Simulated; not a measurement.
# Photoemission of amorphous Ta2O5, part 3 of 3

Aim: make a small model of amorphous Ta2O5 and see how disorder spreads its core levels and valence spectrum. Spin–orbit coupling is left out of the bands throughout.

DFT, PBEsol, plane-wave PAW, scalar-relativistic; PAW set soft_1.

So far, gap on the k-mesh (eV): step 3 (dynamics at 3500 K) 1.04; step 7 (valence states) 3.22.

**8. Z+1 stand-in on atom 1**

System of this step: Ta7WO20. The cell holds 28 atoms: 1 W, 7 Ta and 20 O. Cell: a = 7.415 Å, b = 7.415 Å, c = 7.415 Å, α = 90.0°, β = 90.0°, γ = 90.0°.

An atom with a screened core hole acts much like the next element, so total energies with that element on different sites give core-level shifts.

Input file input.yaml:

```yaml
crystal:
  lattice:
    - [7.4148190106, 0.0, 0.0]
    - [0.0, 7.4148190106, 0.0]
    - [0.0, 0.0, 7.4148190106]
  atoms:
    - { symbol: W, position: [0.8284474964, 1.0032310135, 0.2812186214], spin: 0.6 }
    - { symbol: Ta, position: [0.2948034614, -0.0119195964, 0.3904814751], spin: -0.6 }
    - { symbol: Ta, position: [0.4468349621, 1.2011969701, 0.7857815774], spin: 0.6 }
    - { symbol: Ta, position: [0.8217543902, 0.2764670109, -0.0379415823], spin: -0.6 }
    - { symbol: Ta, position: [0.2996636767, 0.5714896785, 0.6503351781], spin: 0.6 }
    - { symbol: Ta, position: [1.3676011218, 0.7524761213, -0.0076963835], spin: -0.6 }
    - { symbol: Ta, position: [0.5228571789, 0.3606167144, 0.2939773893], spin: 0.6 }
    - { symbol: Ta, position: [0.9138182313, 0.5270838266, 0.3063492534], spin: -0.6 }
[... 16 atom lines left out ...]
    - { symbol: O, position: [0.5024192799, 0.6157517399, 0.8189658291] }
    - { symbol: O, position: [0.5743384845, 0.287150654, 0.0295676153] }
    - { symbol: O, position: [0.8383945749, 0.7594990425, 0.2318554561] }
    - { symbol: O, position: [0.4394702425, 0.3645344823, 0.5534915459] }
magnetization:
  spin_polarized: true
kpoints:
  mp_grid: { grid: [2, 2, 2] }
scf:
  occupations: { method: fermi_dirac, width: 0.03 }
  n_extra_bands: 24
hamiltonian:
  xc: pbesol
  pseudopotentials: { kind: paw, paw: { folder: soft_1 }, xc_functional: pbe }
output:
  forces: true
  stress: true
```

Started as:

```console
$ dft run input.yaml --threads 8 --pin off --max-ram 23552MiB --backend cpu --events-out ev --progress --plain --runs-dir out
```

Wall time 26 s (8 threads of Arm Neoverse V1, shared host); peak memory 2.3 GiB.

Numbers from this step:

```yaml
free_energy: -90146.3152 eV
energy_at_zero_smearing: -90146.3073 eV
smearing_term_ts: 0.01572 eV
fermi_energy: 8.618 eV
magnetization: 1.0000 μB
absolute_magnetization: 1.056 μB
pressure: 0.9349 GPa
```

The cell carries a net spin moment of 1.00 μB and an absolute one of 1.06 μB. The largest force, 1.33 eV/Å, shows that the atoms would still move at this level, mesh and basis.

**9. Z+1 stand-in on atom 2**

The density is converged from the given moments; the state reached depends on that start.

System of this step: Ta7WO20. The cell holds 28 atoms: 7 Ta, 1 W and 20 O. Its edges and angles: a = 7.415 Å, b = 7.415 Å, c = 7.415 Å, α = 90.0°, β = 90.0°, γ = 90.0°.

The same swap on atom 2.

input.yaml: that of step 8 with these lines changed.

```diff
@@ -6,4 +6,4 @@
   atoms:
-    - { symbol: W, position: [0.8284474964, 1.0032310135, 0.2812186214], spin: 0.6 }
-    - { symbol: Ta, position: [0.2948034614, -0.0119195964, 0.3904814751], spin: -0.6 }
+    - { symbol: Ta, position: [0.8284474964, 1.0032310135, 0.2812186214], spin: 0.6 }
+    - { symbol: W, position: [0.2948034614, -0.0119195964, 0.3904814751], spin: -0.6 }
     - { symbol: Ta, position: [0.4468349621, 1.2011969701, 0.7857815774], spin: 0.6 }
```

It took 25 s on 8 threads; peak memory 2.3 GiB.

This step gave:

```yaml
free_energy: -90146.3287 eV
energy_at_zero_smearing: -90146.3222 eV
smearing_term_ts: 0.01307 eV
fermi_energy: 8.842 eV
gap_by_band_count: 0.06456 eV
magnetization: -1.0000 μB
absolute_magnetization: 1.083 μB
pressure: 0.7648 GPa
```

The cell carries a net spin moment of 1.00 μB and an absolute one of 1.08 μB.

**10. Z+1 stand-in on atom 3**

A self-consistent run from these starting moments shows which magnetic state they lead to.

System of this step: Ta7WO20. The cell holds 28 atoms: 7 Ta, 1 W and 20 O. Cell: a = 7.415 Å, b = 7.415 Å, c = 7.415 Å, α = 90.0°, β = 90.0°, γ = 90.0°.

The same swap on atom 3.

input.yaml: that of step 9 with these lines changed.

```diff
@@ -7,4 +7,4 @@
     - { symbol: Ta, position: [0.8284474964, 1.0032310135, 0.2812186214], spin: 0.6 }
-    - { symbol: W, position: [0.2948034614, -0.0119195964, 0.3904814751], spin: -0.6 }
-    - { symbol: Ta, position: [0.4468349621, 1.2011969701, 0.7857815774], spin: 0.6 }
+    - { symbol: Ta, position: [0.2948034614, -0.0119195964, 0.3904814751], spin: -0.6 }
+    - { symbol: W, position: [0.4468349621, 1.2011969701, 0.7857815774], spin: 0.6 }
     - { symbol: Ta, position: [0.8217543902, 0.2764670109, -0.0379415823], spin: -0.6 }
```

Run time: 26 s. Hardware: 8 threads; peak memory 2.3 GiB.

This step gave:

```yaml
free_energy: -90146.2369 eV
energy_at_zero_smearing: -90146.2290 eV
smearing_term_ts: 0.01576 eV
fermi_energy: 8.989 eV
magnetization: 0.9998 μB
absolute_magnetization: 1.057 μB
pressure: 0.9645 GPa
```

The cell carries a net spin moment of 1.00 μB and an absolute one of 1.06 μB.

**11. Z+1 stand-in on atom 9**

System of this step: Ta8O19F. The cell holds 28 atoms: 8 Ta, 1 F and 19 O. Cell: a = 7.415 Å, b = 7.415 Å, c = 7.415 Å, α = 90.0°, β = 90.0°, γ = 90.0°.

The same swap on atom 9.

input.yaml: that of step 10 with these lines changed.

```diff
@@ -8,3 +8,3 @@
     - { symbol: Ta, position: [0.2948034614, -0.0119195964, 0.3904814751], spin: -0.6 }
-    - { symbol: W, position: [0.4468349621, 1.2011969701, 0.7857815774], spin: 0.6 }
+    - { symbol: Ta, position: [0.4468349621, 1.2011969701, 0.7857815774], spin: 0.6 }
     - { symbol: Ta, position: [0.8217543902, 0.2764670109, -0.0379415823], spin: -0.6 }
@@ -14,3 +14,3 @@
     - { symbol: Ta, position: [0.9138182313, 0.5270838266, 0.3063492534], spin: -0.6 }
-    - { symbol: O, position: [0.580028639, 1.0362882019, 0.3546864958] }
+    - { symbol: F, position: [0.580028639, 1.0362882019, 0.3546864958] }
     - { symbol: O, position: [0.717646237, 0.2365981194, -0.2644062089] }
```

It took 26 s on 8 threads; peak memory 2.3 GiB; 3.2 min of CPU time.

This step gave:

* free energy: -89937.2958 eV
* energy at zero smearing: -89937.2858 eV
* smearing term TS: 0.02002 eV
* Fermi energy: 9.452 eV
* magnetization: 0.8491 μB
* absolute magnetization: 0.9242 μB
* pressure: 3.367 GPa

The cell carries a net spin moment of 0.85 μB and an absolute one of 0.92 μB.

**12. Z+1 stand-in on atom 10**

System of this step: Ta8O19F. The cell holds 28 atoms: 8 Ta, 19 O and 1 F. Cell: a = 7.415 Å, b = 7.415 Å, c = 7.415 Å, α = 90.0°, β = 90.0°, γ = 90.0°.

The same swap on atom 10.

input.yaml: that of step 11 with these lines changed.

```diff
@@ -14,4 +14,4 @@
     - { symbol: Ta, position: [0.9138182313, 0.5270838266, 0.3063492534], spin: -0.6 }
-    - { symbol: F, position: [0.580028639, 1.0362882019, 0.3546864958] }
-    - { symbol: O, position: [0.717646237, 0.2365981194, -0.2644062089] }
+    - { symbol: O, position: [0.580028639, 1.0362882019, 0.3546864958] }
+    - { symbol: F, position: [0.717646237, 0.2365981194, -0.2644062089] }
     - { symbol: O, position: [0.9042192049, 0.0493924376, 0.0345421678] }
```

Elapsed: 28 s, on 8 threads; peak memory 2.3 GiB; 3.5 min of CPU time.

Numbers from this step:

- free energy: -89937.4971 eV
- energy at zero smearing: -89937.4854 eV
- smearing term TS: 0.02337 eV
- Fermi energy: 9.417 eV
- magnetization: 0.9795 μB
- absolute magnetization: 1.062 μB
- pressure: 3.215 GPa

The cell carries a net spin moment of 0.98 μB and an absolute one of 1.06 μB.

**13. Z+1 stand-in on atom 11**

System of this step: Ta8O19F. The cell holds 28 atoms: 8 Ta, 19 O and 1 F. Cell: a = 7.415 Å, b = 7.415 Å, c = 7.415 Å, α = 90.0°, β = 90.0°, γ = 90.0°.

The same swap on atom 11.

input.yaml: that of step 12 with these lines changed.

```diff
@@ -15,4 +15,4 @@
     - { symbol: O, position: [0.580028639, 1.0362882019, 0.3546864958] }
-    - { symbol: F, position: [0.717646237, 0.2365981194, -0.2644062089] }
-    - { symbol: O, position: [0.9042192049, 0.0493924376, 0.0345421678] }
+    - { symbol: O, position: [0.717646237, 0.2365981194, -0.2644062089] }
+    - { symbol: F, position: [0.9042192049, 0.0493924376, 0.0345421678] }
     - { symbol: O, position: [0.8011442846, 1.2804229155, 0.2577980123] }
```

It took 32 s on 8 threads; peak memory 2.3 GiB.

This step gave:

| Item | Value |
| --- | --- |
| free energy | -89936.9537 eV |
| energy at zero smearing | -89936.9456 eV |
| smearing term TS | 0.01616 eV |
| Fermi energy | 9.337 eV |
| magnetization | 0.9902 μB |
| absolute magnetization | 1.046 μB |
| pressure | 3.250 GPa |

The cell carries a net spin moment of 0.99 μB and an absolute one of 1.05 μB.

**14. Shifts from the Z+1 runs**

An atom with a screened core hole acts like the next element, so the difference of two such total energies is the shift between the two sites; positive is more bound. Shifts count from the last listed atom of each element.

| atom | region | replaced by | shell meant | free energy (eV) | shift (eV) |
| --- | --- | --- | --- | --- | --- |
| Ta1 | - | W | 4f | -90146.315 | -0.08 |
| Ta2 | - | W | 4f | -90146.329 | -0.09 |
| Ta3 | - | W | 4f | -90146.237 | +0.00 |
| O9 | - | F | 1s | -89937.296 | -0.34 |
| O10 | - | F | 1s | -89937.497 | -0.54 |
| O11 | - | F | 1s | -89936.954 | +0.00 |

The stand-in's nearest image is 7.4 Å away. The method gives no absolute levels and the same shift for every shell of an atom.

**15. Results**

- strongest listed peak within 13 eV of the zero, at 1486.7 eV: 4.7 eV binding, mostly Ta 5d
- strongest listed peak within 13 eV of the zero, at 21.2 eV: 1.0 eV binding, mostly O 2p
- Ta 5d centre of the filled part: -6.15 eV (2.9 states an atom)
- spread of the Ta level over the listed sites: 0.09 eV
- spread of the O level over the listed sites: 0.54 eV

What this shows: Over the listed sites the core levels spread as follows: Ta 0.09 eV and O 0.54 eV. Among the sites run, the most bound O 1s level is that of O11, bonded to 2 Ta; the least bound, 0.54 eV shallower, that of O10, bonded to 2 Ta. At 21.2 eV the valence spectrum has its highest listed peaks within 10.8 eV at 1.0 eV (O 2p), 1.9 eV (O 2p), 3.6 eV (O 2p) and 4.6 eV (O 2p). At 1486.7 eV the valence spectrum has its highest listed peaks within 13 eV at 2.1 eV (Ta 5d) and 4.7 eV (Ta 5d), and the deeper O 2s line at 16.5 eV is higher still. The shell named is the one with most of the intensity, cross sections included, not always the one with most states there. The spectra rest on a 2×2×2 mesh, so closely spaced maxima can be ripples of the mesh. Spin–orbit coupling is left out, which matters for the heavy atoms here. The dynamics last under a picosecond in a cell of a few dozen atoms, so the model holds more coordination defects than a real glass, and only a few sites got holes.

[Logs are printed without paths, hosts, clocks, repeated set-up lines and the standing remarks that a program may print on its own settings, such as how far it seeks lower states.]

[Hosts, paths, dates, database ids (printed as entryN), source tags and the programs' standing remarks are cut or masked in the printed files.]

[Maps of the electrostatic potential energy from the program leave out the sawtooth potential of an applied field or a dipole correction, so their vacuum need not be flat; work functions include it.]
